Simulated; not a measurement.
# What other settings do to the phonons of SnGe (model cell, started as rocksalt type), part 2 of 2

Wanted: the effect of changed and faulty phonon settings on SnGe (model cell, started as rocksalt type).

DFT PBEsol, scalar-relativistic, plane waves, PAW.

So far, highest frequency on the path or at a solved wavevector (cm⁻¹): step 3 (the dispersion) 159.

The structure was built from a prototype and need not be the compound's stable phase.

### Step 5. Test: a typed displacement of 0.08 Å

The change under test: a typed displacement of 0.08 Å. A short step drowns in force noise and a long one picks up anharmonic terms. Against the base run the input also has finite displacements, to which this key belongs, in place of linear response, in a 2×2×2 supercell.

File input.yaml:

```yaml
crystal:
  lattice:
    - [0.0, 2.8519116412, 2.8519116412]
    - [2.8519116412, 0.0, 2.8519116412]
    - [2.8519116412, 2.8519116412, 0.0]
  atoms:
    - { symbol: Sn, position: [0.0, 0.0, 0.0] }
    - { symbol: Ge, position: [0.5, 0.5, 0.5] }
kpoints:
  mp_grid: { grid: [12, 12, 12] }
hamiltonian:
  xc: pbesol
scf:
  occupations: { method: methfessel_paxton, width: 0.15 }
output:
  eigenvalues: true
phonons:
  method: fd
  supercell: [2, 2, 2]
  temperatures: { t_max: 1000, t_step: 50 }
  qpath:
    path:
      - [[0.0, 0.0, 0.0], [0.5, 0.0, 0.5], [0.625, 0.25, 0.625]]
      - [[0.375, 0.375, 0.75], [0.0, 0.0, 0.0], [0.5, 0.5, 0.5], [0.5, 0.25, 0.75], [0.5, 0.0, 0.5]]
    npoints: 10
  amplitude: 0.08
```

Run with:

```
$ dft run input.yaml --threads 4 --pin off --max-ram 7168MiB --backend cpu --events-out ev --progress --plain --runs-dir out
```

Numbers of over 12 decimals in the logs are rounded to 6 here.

The log of the run:

```text
Engine: dft, aarch64-unknown-linux-gnu
Pseudopotentials: kind: paw
Pseudopotential: Sn, paw, valence charge 14, recommended cutoff 420 eV (normal), Sn.paw
Pseudopotential: Ge, paw, valence charge 14, recommended cutoff 420 eV (normal), Ge.paw
Functional definition: PBEsol
  exchange = pbesol_x
  correlation = pbesol_c
Crystal: 16 atoms, lattice volume = 371.132 Å³
Basis set: ecut = 420 eV, 7343 PW (Γ), exchange–correlation on 108×108×108 points (8 copies of the dense FFT grid, shifted against one another)
Bands: 131, of which v1, the nominal top of the filled ones, is band 112 counted from 1 (111 counted from 0)
Symmetry: 384 space group operations
k-points: 16 of 216
Non-local potential: Sn, projectors of the file, l = 0: 2, l = 1: 2, l = 2: 2, l = 3: 2
Non-local potential: Ge, projectors of the file, l = 0: 2, l = 1: 2, l = 2: 3, l = 3: 1
PAW form: soft (Blöchl's): semilocal exchange-correlation on the pseudo side does not see the compensation charge
PAW frozen core: Sn, regenerated for the run's functional, and the local potential with it (the file was generated under x = pbe(κ = 0.804, μ = 0.219515), c = pbe(β = 0.066725))
PAW frozen core: Ge, regenerated for the run's functional, and the local potential with it (the file was generated under x = pbe(κ = 0.804, μ = 0.219515), c = pbe(β = 0.066725))
PAW one-centre angular grid: Sn, 590 points (default); XC on 64 Gauss nodes
PAW one-centre angular grid: Ge, 590 points (default); XC on 64 Gauss nodes
Initial density: handed on by an earlier stage of this run
Initial wavefunctions: those handed on with the density
Functional: x = pbesol(κ = 0.804, μ = 0.123457), c = pbesol(β = 0.046)
SCF iter   1: F=—  HF=-81624.206954 eV  |F-HF|=—  |Δ(HF+E_count)|=         —  Δρ=6.91e-8  dr2=1.28e-11  ethr=4.46e-12  ⟨swp⟩=3.0  Hψ=5354  notcnv=0
preconditioner: auto → Kerker (q_TF=auto, 2.508 Å⁻¹)  [metal: Δε(μ)=0.040 eV  Ē_g=20.357 eV  σ=0.150 eV  W_gap=0.22  n_scr=112 (ndim 8)  ℏωp=28.8 eV  f_vac=0.000  D(μ)=10.07/eV (n_scr^D=64)]
SCF iter   2: F=-81624.206954 eV  HF=-81624.206954 eV  |F-HF|=7.28e-11  |Δ(HF+E_count)|=  1.46e-11  S|Δr|=    0.00e0  Δρ=2.42e-8  dr2=1.94e-12  ethr=1.00e-12  ⟨swp⟩=2.0  Hψ=3950  notcnv=0
SCF 1 converged in 2 iterations: F = -81624.206954 eV  dr2 = 1.94e-12
[...]
Bands: 18, of which v1, the nominal top of the filled ones, is band 14 counted from 1 (13 counted from 0)
Symmetry: 48 space group operations
k-points: 72 of 1728
[...]
eigensolver tolerance schedule: the retry pair's looser diagonalisation over-reported the residual by 124315.19 of it (diagonalisation noise at an unbounded share of the residual, at the tolerance the schedule requests for it); recorded, not acted on — ethr = c·dr2/N_el stays at c = 1.0e-1
[...]
SCF 2 converged in 2 iterations: F = -10203.025869 eV  dr2 = 1.14e-10
[...]
phonons: the bands overlap, so this run is a metal and interpolates without the dipole-dipole term. If the crystal is really an insulator or semiconductor, its LO-TO splitting is missing
Symmetry: 8 space group operations
k-points: 30 of 216 (time reversal used)
[...]
SCF 3 converged in 10 iterations: F = -81624.193546 eV  dr2 = 2.82e-11
[...]
SCF 4 converged in 10 iterations: F = -81624.194994 eV  dr2 = 7.20e-11
the harmonic batch is solved at displacements of 0.04 Å and a dr2 threshold of 1.0e-9 eV too, to whose constants those of the typed 0.08 Å and 1.0e-9 eV are held (scf.occupations.method, Limitations)
[...]
SCF 5 converged in 2 iterations: F = -81624.206954 eV  dr2 = 1.94e-12
[...]
SCF 6 converged in 9 iterations: F = -81624.203627 eV  dr2 = 6.18e-11
[...]
```

Wall time 4.7 min (4 threads of Arm Neoverse N1, shared host); peak memory 2.1 GiB.

The run was cut off at its time limit.

The program's message: “Warning: RAYON”

### Step 6. Test: SCF threshold 1e-07 eV

The change under test: SCF threshold 1e-07 eV. Left out, the threshold of a response run is 1e-10 eV or tighter, since second derivatives need a tighter ground state than energies do; the typed value is looser. Against the base run the input also has a 2×2×2 q mesh.

input.yaml, as its differences from that of step 5:

```diff
@@ -14,2 +14,3 @@
   occupations: { method: methfessel_paxton, width: 0.15 }
+  convergence: { dr2_threshold: 1.0e-07 }
 output:
@@ -17,4 +18,4 @@
 phonons:
-  method: fd
-  supercell: [2, 2, 2]
+  method: dfpt
+  qmesh: [2, 2, 2]
   temperatures: { t_max: 1000, t_step: 50 }
@@ -25,2 +26 @@
     npoints: 10
-  amplitude: 0.08
```

The log of the run:

```text
[...]
Crystal: 2 atoms, lattice volume = 46.391 Å³
Basis set: ecut = 420 eV, 893 PW (Γ), exchange–correlation on 54×54×54 points (8 copies of the dense FFT grid, shifted against one another)
Bands: 18, of which v1, the nominal top of the filled ones, is band 14 counted from 1 (13 counted from 0)
Symmetry: 48 space group operations
k-points: 72 of 1728
[...]
SCF iter   1: F=—  HF=-10203.028061 eV  |F-HF|=—  |Δ(HF+E_count)|=         —  Δρ=2.72e-3  dr2=3.05e-3  ethr=1.77e-3  ⟨swp⟩=5.3  Hψ=6018  notcnv=0
[...]
SCF iter   8: F=-10203.025869 eV  HF=-10203.025869 eV  |F-HF|=3.93e-9  |Δ(HF+E_count)|=   1.01e-7  S|Δr|=    0.00e0  Δρ=2.67e-6  dr2=5.46e-9  ethr=3.57e-10  ⟨swp⟩=8.3  Hψ=7966  notcnv=0
SCF 1 converged in 8 iterations: F = -10203.025869 eV  dr2 = 5.46e-9
[...]
SCF iter   2: F=-10203.025869 eV  HF=-10203.025869 eV  |F-HF|=8.22e-10  |Δ(HF+E_count)|=   6.26e-8  S|Δr|=    0.00e0  Δρ=1.82e-6  dr2=2.33e-9  ethr=1.44e-11  ⟨swp⟩=5.7  Hψ=5085  notcnv=0
SCF 2 converged in 2 iterations: F = -10203.025869 eV  dr2 = 2.33e-9
[...]
SCF converged after 8 iterations
[...]
Free energy (F): -10203.025869 eV
[...]
Internal energy: -10203.026032 eV  (E = F + TS)
E sigma→0 (E₀):  -10203.025910 eV
Entropy (-TS):   0.000163 eV (0.081 meV/atom)
Fermi energy:    10.446101 eV
[...]
--- Band table (eV; the first three rows and the last of 72) ---
  k-point 0: bands = [... 10 lower, -1.5869, 9.9342, 10.6039, 10.6039, 10.6039, 16.6386, 16.6386, 16.6386]
  k-point 1: bands = [... 10 lower, -1.4927, 8.8067, 10.6071, 10.6071, 11.4826, 16.0777, 16.0777, 16.1513]
  k-point 2: bands = [... 10 lower, -1.2105, 7.3072, 10.6322, 10.6322, 12.1998, 15.0629, 15.0629, 15.4806]
  k-point 71: bands = [... 10 lower, 2.5305, 3.6316, 6.2155, 6.2155, 12.8837, 13.2665, 17.0914, 17.0914]
[...]
ASR residual: 1.855e-4 → 0.000e0 eV/Å²; symmetrization residual: 3.868e-7 eV/Å²
  ASR residual per site (eV/Å²): 3.50e-5 1.85e-4
  Γ frequencies (cm⁻¹): 0.00 0.00 0.00 137.88 137.88 137.88
--- Phonons (arbitrary-q DFPT): 3 irreducible q on the 2×2×2 mesh ---
[...]
interpolated dispersion: 62 rows × 6 modes
[...]
```

Run time: 2 min. Hardware: 4 threads; peak memory 1.3 GiB.

Numbers from this step:

```
sum-rule residual before enforcement                    : 1.85e-4 eV/Å²
lowest frequency on the path                            : -10.99 cm⁻¹
highest frequency on the path or at a solved wavevector : 154.6 cm⁻¹
```

Frequencies (cm⁻¹) solved at each irreducible wavevector; negative means imaginary. Frequencies by wavevector, by row:

```csv
q in reciprocal lattice units,star,mode 1,mode 2,mode 3,mode 4,mode 5,mode 6
0 0 0,1,0,0,0,137.9,137.9,137.9
0 0 -0.5,4,92,92,109.5,109.5,116.8,130.2
0 -0.5 -0.5,3,-11,-11,37.7,152.8,154.6,154.6
```

Patterns of degenerate modes are one choice out of their space. Modes at Γ, with each element's share of the kinetic energy:

```csv
mode,frequency (cm⁻¹),symmetry,Sn %,Ge %
1,0.0,acoustic,62,38
2,0.0,acoustic,62,38
3,0.0,acoustic,62,38
4,137.9,T1u,38,62
5,137.9,T1u,38,62
6,137.9,T1u,38,62
```

With SCF threshold 1e-07 eV the modes at Γ move by less than 0.1 cm⁻¹.

### Step 7. Outcome

| Item | Value |
| --- | --- |
| highest optical mode at the zone centre (no LO-TO term), base | 138 cm⁻¹ |
| lowest optical zone-centre mode, base | 138 cm⁻¹ |
| highest optical mode at the zone centre (no LO-TO term), SCF threshold 1e-07 eV | 138 cm⁻¹ |
| lowest optical zone-centre mode, SCF threshold 1e-07 eV | 138 cm⁻¹ |

With three SCF iterations the run did not converge: too few SCF iterations. With a typed displacement of 0.08 Å the run was stopped at its time limit after 282 s, which says nothing on the setting. With SCF threshold 1e-07 eV the modes at Γ move by less than 0.1 cm⁻¹. The base run itself has imaginary modes: it ran to its end, but the structure is not a minimum. With no gap, or one that is small against the smearing, the frequencies hang on the k mesh and the smearing, most of all near Kohn anomalies. Spin-orbit coupling is left out, which can matter for the heavy elements here. The starting cell was built on a prototype and not taken from a measurement, so the phase need not exist. These are harmonic frequencies at zero temperature: anharmonic shifts, linewidths and thermal expansion are left out.

[Logs are printed without paths, hosts, clocks, repeated set-up lines and the standing remarks that a program may print on its own settings, such as how far it seeks lower states.]

[Hosts, paths, dates, database ids (printed as entryN), source tags and the programs' standing remarks are cut or masked in the printed files.]
